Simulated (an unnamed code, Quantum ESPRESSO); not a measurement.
# STM maps of graphene, 3×3 cell, one C replaced by O, part 2 of 4

Wanted: constant-height and constant-current maps of graphene, 3×3 cell, one C replaced by O.

Quantum ESPRESSO 7.5; plane-wave DFT, PBE, GBRV ultrasoft pseudopotentials; geometry and cross-check by the unnamed code with PAW datasets.

So far. Step 2 (Geometry from the unnamed code): The relaxation lowers the energy by 21 meV an atom.

## (3) SCF with pw.x

Both faces are alike, so no dipole correction is needed.

Level of this step: plane-wave DFT, PBE, GBRV ultrasoft pseudopotentials (Quantum ESPRESSO 7.5).

scf.in reads:

```
&control
  prefix = 'scf'
  outdir = './out'
  pseudo_dir = './pseudo'
  calculation = 'scf'
  tprnfor = .true.
/
&system
  ibrav = 0
  nat = 18
  ntyp = 2
  ecutwfc = 40
  ecutrho = 200
  occupations = 'smearing'
  smearing = 'gaussian'
  degauss = 0.01
/
&electrons
  conv_thr = 1e-07
  mixing_beta = 0.4
  electron_maxstep = 120
  mixing_mode = 'local-TF'
/
ATOMIC_SPECIES
  O   15.9990  o_pbe_v1.2.uspp.F.UPF
  C   12.0110  c_pbe_v1.2.uspp.F.UPF
CELL_PARAMETERS angstrom
  7.40099999999502 0.00000000000000 0.00000000000000
  -3.70049999999751 6.40945401340432 0.00000000000000
  0.00000000000000 0.00000000000000 15.00000000000000
ATOMIC_POSITIONS crystal
  O   0.222222222222 0.111111111111 0.500000000000
  C   0.223273457165 0.444678681325 0.500000000000
  C   0.223273457165 0.778594775840 0.500000000000
  C   0.554738557493 0.110059876169 0.500000000000
  C   0.554738557493 0.444678681325 0.500000000000
  C   0.555555555556 0.777777777778 0.500000000000
  C   0.888654652009 0.110059876169 0.500000000000
  C   0.888888888889 0.444444444444 0.500000000000
  C   0.888654652009 0.778594775840 0.500000000000
  C   0.105903694528 0.227429638805 0.500000000000
  C   0.110245283484 0.555122641742 0.500000000000
  C   0.105903694528 0.878474055724 0.500000000000
  C   0.454859277610 0.227429638805 0.500000000000
  C   0.445045489596 0.556757645858 0.500000000000
  C   0.445045489596 0.888287843738 0.500000000000
  C   0.778210691591 0.223088049850 0.500000000000
  C   0.778210691591 0.555122641742 0.500000000000
  C   0.776575687476 0.888287843738 0.500000000000
K_POINTS automatic
  4 4 1 0 0 0
```

Run with:

```bash
OMP_NUM_THREADS=1 mpirun -n 2 pw.x -nk 1 -in scf.in > scf.out
```

What it wrote:

```text
Program PWSCF v.7.5 starts
[citation notice left out]

     Parallel version (MPI & OpenMP), running on       2 processor cores
     Number of MPI processes:                 2
     Threads/MPI process:                     1

     MPI processes distributed on     1 nodes
[...]
Current dimensions of program PWSCF are:
     Max number of different atomic species (ntypx) = 10
     Max number of k-points (npk) =  40000
     Max angular momentum in pseudopotentials (lmaxx) =  4
     Message from routine setup:
     using ibrav=0 with symmetry is DISCOURAGED, use correct ibrav instead

     R & G space division:  proc/nbgrp/npool/nimage =       2
     Subspace diagonalization in iterative solution of the eigenvalue problem:
     a serial algorithm will be used

     Parallelization info
     --------------------
     sticks:   dense  smooth     PW     G-vecs:    dense   smooth      PW
     Min        1356    1080    291               114770    82016   11555
     Max        1357    1081    292               114773    82019   11562
     Sum        2713    2161    583               229543   164035   23117

     Using Slab Decomposition

     bravais-lattice index     =            0
     lattice parameter (alat)  =      13.9859  a.u.
     unit-cell volume          =    4801.7473 (a.u.)^3
     number of atoms/cell      =           18
     number of atomic types    =            2
     number of electrons       =        74.00
     number of Kohn-Sham states=           44
     kinetic-energy cutoff     =      40.0000  Ry
     charge density cutoff     =     200.0000  Ry
     scf convergence threshold =      1.0E-07
     mixing beta               =       0.4000
     number of iterations used =            8  local-TF  mixing
     Exchange-correlation= SLA  PW   PBE  PBE
                           (   1   4   3   4   0   0   0)

     celldm(1)=  13.985863  celldm(2)=   0.000000  celldm(3)=   0.000000
     celldm(4)=   0.000000  celldm(5)=   0.000000  celldm(6)=   0.000000

     crystal axes: (cart. coord. in units of alat)
               a(1) = (   1.000000   0.000000   0.000000 )
               a(2) = (  -0.500000   0.866025   0.000000 )
               a(3) = (   0.000000   0.000000   2.026753 )

     reciprocal axes: (cart. coord. in units 2 pi/alat)
               b(1) = (  1.000000  0.577350 -0.000000 )
               b(2) = (  0.000000  1.154701  0.000000 )
               b(3) = (  0.000000 -0.000000  0.493400 )

     PseudoPot. # 1 for O  read from file:
     ./pseudo/o_pbe_v1.2.uspp.F.UPF
     Pseudo is Ultrasoft + core correction, Zval =  6.0
     Generated by new atomic code, or converted to UPF format
     Using radial grid of  737 points,  5 beta functions with:
                l(1) =   0
                l(2) =   0
                l(3) =   1
                l(4) =   1
                l(5) =   2
     Q(r) pseudized with  8 coefficients,  rinner =    0.900   0.900   0.900
                                                       0.900   0.900

     PseudoPot. # 2 for C  read from file:
     ./pseudo/c_pbe_v1.2.uspp.F.UPF
     Pseudo is Ultrasoft + core correction, Zval =  4.0
     Generated by new atomic code, or converted to UPF format
     Using radial grid of  721 points,  4 beta functions with:
                l(1) =   0
                l(2) =   0
                l(3) =   1
                l(4) =   1
     Q(r) pseudized with  8 coefficients,  rinner =    1.100   1.100   1.100

     atomic species   valence    mass     pseudopotential
     O                 6.00    15.99900     O ( 1.00)
     C                 4.00    12.01100     C ( 1.00)

     12 Sym. Ops. (no inversion) found ( 8 have fractional translation)

   Cartesian axes

     site n.     atom                  positions (alat units)
         1        O      tau(   1) = (   0.1666667   0.0962250   1.0133766  )
         2        C      tau(   2) = (   0.0009341   0.3851030   1.0133766  )
         3        C      tau(   3) = (  -0.1660239   0.6742829   1.0133766  )
         4        C      tau(   4) = (   0.4997086   0.0953146   1.0133766  )
         5        C      tau(   5) = (   0.3323992   0.3851030   1.0133766  )
         6        C      tau(   6) = (   0.1666667   0.6735753   1.0133766  )
         7        C      tau(   7) = (   0.8336247   0.0953146   1.0133766  )
         8        C      tau(   8) = (   0.6666667   0.3849002   1.0133766  )
         9        C      tau(   9) = (   0.4993573   0.6742829   1.0133766  )
        10        C      tau(  10) = (  -0.0078111   0.1969598   1.0133766  )
        11        C      tau(  11) = (  -0.1673160   0.4807503   1.0133766  )
        12        C      tau(  12) = (  -0.3333333   0.7607808   1.0133766  )
        13        C      tau(  13) = (   0.3411445   0.1969598   1.0133766  )
        14        C      tau(  14) = (   0.1666667   0.4821663   1.0133766  )
        15        C      tau(  15) = (   0.0009016   0.7692798   1.0133766  )
        16        C      tau(  16) = (   0.6666667   0.1931999   1.0133766  )
        17        C      tau(  17) = (   0.5006494   0.4807503   1.0133766  )
        18        C      tau(  18) = (   0.3324318   0.7692798   1.0133766  )

     number of k points=     4  Gaussian smearing, width (Ry)=  0.0100
                       cart. coord. in units 2pi/alat
        k(    1) = (   0.0000000   0.0000000   0.0000000), wk =   0.1250000
        k(    2) = (   0.0000000   0.2886751   0.0000000), wk =   0.7500000
        k(    3) = (   0.0000000  -0.5773503   0.0000000), wk =   0.3750000
        k(    4) = (   0.2500000   0.4330127   0.0000000), wk =   0.7500000

     Dense  grid:   229543 G-vectors     FFT dimensions: (  72,  72, 128)

     Smooth grid:   164035 G-vectors     FFT dimensions: (  60,  60, 120)

     Initial potential from superposition of free atoms

     starting charge      73.9993, renormalised to      74.0000

     negative rho (up, down):  2.429E-03 0.000E+00
     Starting wfcs are   72 randomized atomic wfcs

     Self-consistent Calculation

     iteration #  1     ecut=    40.00 Ry     beta= 0.40
     Davidson diagonalization with overlap
     ethr =  1.00E-02,  avg # of iterations =  2.0

     negative rho (up, down):  8.415E-07 0.000E+00

     total energy              =    -227.69894803 Ry
     estimated scf accuracy    <       1.97379015 Ry

     iteration #  2     ecut=    40.00 Ry     beta= 0.40
[...]
total energy              =    -227.11973318 Ry
     estimated scf accuracy    <       1.12491974 Ry

     iteration #  3     ecut=    40.00 Ry     beta= 0.40
[...]
total energy              =    -227.29292645 Ry
     estimated scf accuracy    <       0.09365562 Ry

     iteration #  4     ecut=    40.00 Ry     beta= 0.40
[...]
total energy              =    -227.27165150 Ry
     estimated scf accuracy    <       0.06776747 Ry

     iteration #  5     ecut=    40.00 Ry     beta= 0.40
[...]
total energy              =    -227.27311658 Ry
     estimated scf accuracy    <       0.02443301 Ry

     iteration #  6     ecut=    40.00 Ry     beta= 0.40
[...]
negative rho (up, down):  4.133E-04 0.000E+00

[...]
total energy              =    -227.26914102 Ry
     estimated scf accuracy    <       0.01726203 Ry

     iteration #  7     ecut=    40.00 Ry     beta= 0.40
[...]
negative rho (up, down):  2.147E-02 0.000E+00

[...]
total energy              =    -227.26672727 Ry
     estimated scf accuracy    <       0.01058088 Ry

     iteration #  8     ecut=    40.00 Ry     beta= 0.40
[...]
negative rho (up, down):  4.178E-02 0.000E+00

[...]
total energy              =    -227.26649597 Ry
     estimated scf accuracy    <       0.00381606 Ry

     iteration #  9     ecut=    40.00 Ry     beta= 0.40
[...]
negative rho (up, down):  1.126E-02 0.000E+00

[...]
total energy              =    -227.26664001 Ry
     estimated scf accuracy    <       0.00138969 Ry

     iteration # 10     ecut=    40.00 Ry     beta= 0.40
[...]
negative rho (up, down):  1.198E-02 0.000E+00

[...]
total energy              =    -227.26686870 Ry
     estimated scf accuracy    <       0.00036320 Ry

     iteration # 11     ecut=    40.00 Ry     beta= 0.40
[...]
negative rho (up, down):  9.591E-04 0.000E+00

[...]
total energy              =    -227.26669768 Ry
     estimated scf accuracy    <       0.00027809 Ry

     iteration # 12     ecut=    40.00 Ry     beta= 0.40
[...]
negative rho (up, down):  1.454E-03 0.000E+00

[...]
total energy              =    -227.26678233 Ry
     estimated scf accuracy    <       0.00002956 Ry

     iteration # 13     ecut=    40.00 Ry     beta= 0.40
[...]
negative rho (up, down):  1.415E-03 0.000E+00

[...]
total energy              =    -227.26678779 Ry
     estimated scf accuracy    <       0.00000651 Ry

     iteration # 14     ecut=    40.00 Ry     beta= 0.40
[...]
negative rho (up, down):  1.055E-03 0.000E+00

[...]
total energy              =    -227.26678992 Ry
     estimated scf accuracy    <       0.00000572 Ry

     iteration # 15     ecut=    40.00 Ry     beta= 0.40
[...]
negative rho (up, down):  1.057E-03 0.000E+00

[...]
total energy              =    -227.26679036 Ry
     estimated scf accuracy    <       0.00000066 Ry

     iteration # 16     ecut=    40.00 Ry     beta= 0.40
[...]
negative rho (up, down):  1.084E-03 0.000E+00

[...]
End of self-consistent calculation

          k = 0.0000 0.0000 0.0000 ( 20475 PWs)   bands (ev):

   -26.7040 -20.8540 -19.3331 -19.3331 -18.7321 -18.7321 -18.6110 -16.0093
   -15.0552 -15.0552 -14.6930 -13.3356 -13.3356 -12.3259 -12.0580 -12.0580
   -11.6404 -11.6404 -11.5618 -10.3213  -8.7856  -8.7856  -8.3303  -8.1926
    -7.7005  -7.7005  -7.5088  -6.7372  -6.7372  -6.3122  -6.3122  -6.2412
    -5.3362  -5.3362  -3.4594  -1.8566  -1.8414  -1.8414   0.3752   1.0688
     1.5767   2.3652   2.7291   3.0929

          k = 0.0000 0.2887 0.0000 ( 20502 PWs)   bands (ev):

   -26.7030 -20.8227 -19.7356 -19.5760 -18.8139 -18.1949 -17.5407 -16.7508
   -15.9348 -14.5951 -14.5844 -14.1087 -13.0462 -12.9359 -12.4427 -12.0326
   -10.8575 -10.8135 -10.2422  -9.9247  -9.1788  -9.0144  -8.5478  -8.4677
    -8.0576  -7.9726  -7.3690  -7.2303  -7.0849  -6.2313  -5.9617  -5.6463
    -5.6347  -5.1292  -3.9241  -3.2132  -1.4933  -0.5285   0.5012   0.7482
     1.5022   1.8108   1.9471   2.5833

          k = 0.0000-0.5774 0.0000 ( 20498 PWs)   bands (ev):

   -26.7019 -20.7638 -20.0649 -19.7124 -18.4397 -17.4718 -17.3331 -17.0069
   -16.3024 -15.5603 -14.4695 -14.1648 -13.4745 -13.2987 -11.6770 -11.2372
   -10.2895 -10.1482 -10.0214  -9.8846  -9.7922  -8.9199  -8.7276  -8.6197
    -8.4261  -7.6967  -7.6915  -7.3039  -7.2526  -6.7186  -6.1283  -5.8671
    -4.6922  -4.6686  -4.3628  -4.1239  -1.3915   0.1282   0.6590   0.7569
     0.7857   1.1563   2.4042   2.4793

          k = 0.2500 0.4330 0.0000 ( 20548 PWs)   bands (ev):

   -26.7019 -20.7247 -20.2610 -19.4073 -18.6213 -17.7687 -17.2733 -16.5261
   -16.3176 -15.3975 -14.9423 -14.6446 -13.1705 -12.4618 -11.8232 -11.5980
   -10.8693 -10.1505  -9.9876  -9.6459  -9.3178  -9.0368  -8.7535  -8.6135
    -8.5224  -8.0294  -7.3728  -7.3029  -6.8260  -6.8206  -6.2300  -5.9953
    -5.1877  -4.5954  -4.2017  -3.8254  -1.4215  -0.1911   0.2030   0.7719
     1.1901   2.0732   2.2481   2.7395

     the Fermi energy is    -1.2871 ev

!    total energy              =    -227.26679035 Ry
     estimated scf accuracy    <       0.00000008 Ry
     smearing contrib. (-TS)   =      -0.00159688 Ry
     internal energy E=F+TS    =    -227.26519347 Ry

     The total energy is F=E-TS. E is the sum of the following terms:
     one-electron contribution =   -1506.84878615 Ry
     hartree contribution      =     766.13939127 Ry
     xc contribution           =     -68.96332583 Ry
     ewald contribution        =     582.40752725 Ry

     convergence has been achieved in  16 iterations

     negative rho (up, down):  1.084E-03 0.000E+00

     Forces acting on atoms (cartesian axes, Ry/au):

     atom    1 type  1   force =     0.00000000    0.00000000    0.00000000
     atom    2 type  2   force =     0.00002451    0.00061988    0.00000000
     atom    3 type  2   force =     0.00054909   -0.00028871    0.00000000
     atom    4 type  2   force =     0.00052457   -0.00033117    0.00000000
     atom    5 type  2   force =    -0.00002451    0.00061988    0.00000000
     atom    6 type  2   force =     0.00000000    0.00000000    0.00000000
     atom    7 type  2   force =    -0.00052457   -0.00033117    0.00000000
     atom    8 type  2   force =     0.00000000    0.00000000    0.00000000
     atom    9 type  2   force =    -0.00054909   -0.00028871    0.00000000
     atom   10 type  2   force =    -0.00098097    0.00056637   -0.00000000
     atom   11 type  2   force =     0.00028647    0.00016540    0.00000000
     atom   12 type  2   force =    -0.00000000   -0.00113273    0.00000000
     atom   13 type  2   force =     0.00098097    0.00056637    0.00000000
     atom   14 type  2   force =    -0.00000000   -0.00002818   -0.00000000
     atom   15 type  2   force =    -0.00002441    0.00001409    0.00000000
     atom   16 type  2   force =     0.00000000   -0.00033079    0.00000000
     atom   17 type  2   force =    -0.00028647    0.00016540   -0.00000000
     atom   18 type  2   force =     0.00002441    0.00001409    0.00000000

     Total force =     0.002547     Total SCF correction =     0.000407
     SCF correction compared to forces is large: reduce conv_thr to get better values

[...]
=------------------------------------------------------------------------------=
   JOB DONE.
=------------------------------------------------------------------------------=
```

Numbers from this step:

- free energy: -3092.1222 eV
- energy at zero smearing: -3092.1113 eV
- Fermi energy: -1.287 eV

## (4) Potential by pp.x

The electrostatic potential (plot_num = 11) is written and averaged over planes.

pot.in reads:

```
&inputpp
  prefix = 'scf'
  outdir = './out'
  filplot = 'pot.dat'
  plot_num = 11
/
```

Run with:

```bash
OMP_NUM_THREADS=1 mpirun -n 2 pp.x -in pot.in > pot.out
```

What it wrote:

```text
[banner, memory and clock lines left out]
Program POST-PROC v.7.5 starts

          URL

     ./out/scf.save/

     IMPORTANT: XC functional enforced from input :
     Exchange-correlation= PBE
                           (   1   4   3   4   0   0   0)
     Any further DFT definition will be discarded
     Please, verify this is what you really want

     negative rho (up, down):  1.084E-03 0.000E+00

     Calling punch_plot, plot_num =  11
     Writing data to file  pot.dat
     Message from routine chdens:
     namelist plot not found or invalid, exiting
```

This step gave:

```
work function of the upper face                                       : 3.839 eV
slope of the potential above                                          : -1.53e-5 eV/Å
upper vacuum line continued to the top atoms, over the Fermi level    : 3.839 eV
work function of the lower face                                       : 3.839 eV
slope of the potential below                                          : -6.08e-5 eV/Å
lower vacuum line continued to the bottom atoms, over the Fermi level : 3.838 eV
```

Electrostatic potential energy of an electron; zero at the Fermi level. Table of potential energy, planar mean by z:

```
z (Å)  potential energy, planar mean (eV)
  0.0                                3.84
  0.5                                3.84
  1.0                                3.84
  1.5                                3.84
  2.0                                3.84
  2.5                                3.84
  3.0                                3.84
  3.5                                3.84
  4.0                                3.84
  4.5                                3.84
  5.0                                3.83
  5.5                                3.77
  6.0                                3.42
  6.5                                1.43
  7.0                               -9.62
  7.5                               -29.6
  8.0                               -9.62
  8.5                                1.43
  9.0                                3.42
  9.5                                3.77
 10.0                                3.83
 10.5                                3.84
 11.0                                3.84
 11.5                                3.84
 12.0                                3.84
 12.5                                3.84
 13.0                                3.84
 13.5                                3.84
 14.0                                3.84
 14.5                                3.84
```

The vacuum is flat to 0.1 meV/Å, so its level is well defined. Inside the slab the curve depends on the local part of the pseudopotentials; only the vacuum level has a meaning of its own.

(Part 2 of 4 ends here.)

[Logs are printed without paths, hosts, clocks, repeated set-up lines and the standing remarks that a program may print on its own settings, such as how far it seeks lower states.]

[Hosts, paths, dates, database ids (printed as entryN), source tags and the programs' standing remarks are cut or masked in the printed files.]

[Maps of the electrostatic potential energy from the unnamed code leave out the sawtooth potential of an applied field or a dipole correction, so their vacuum need not be flat; planar profiles and work functions include it.]
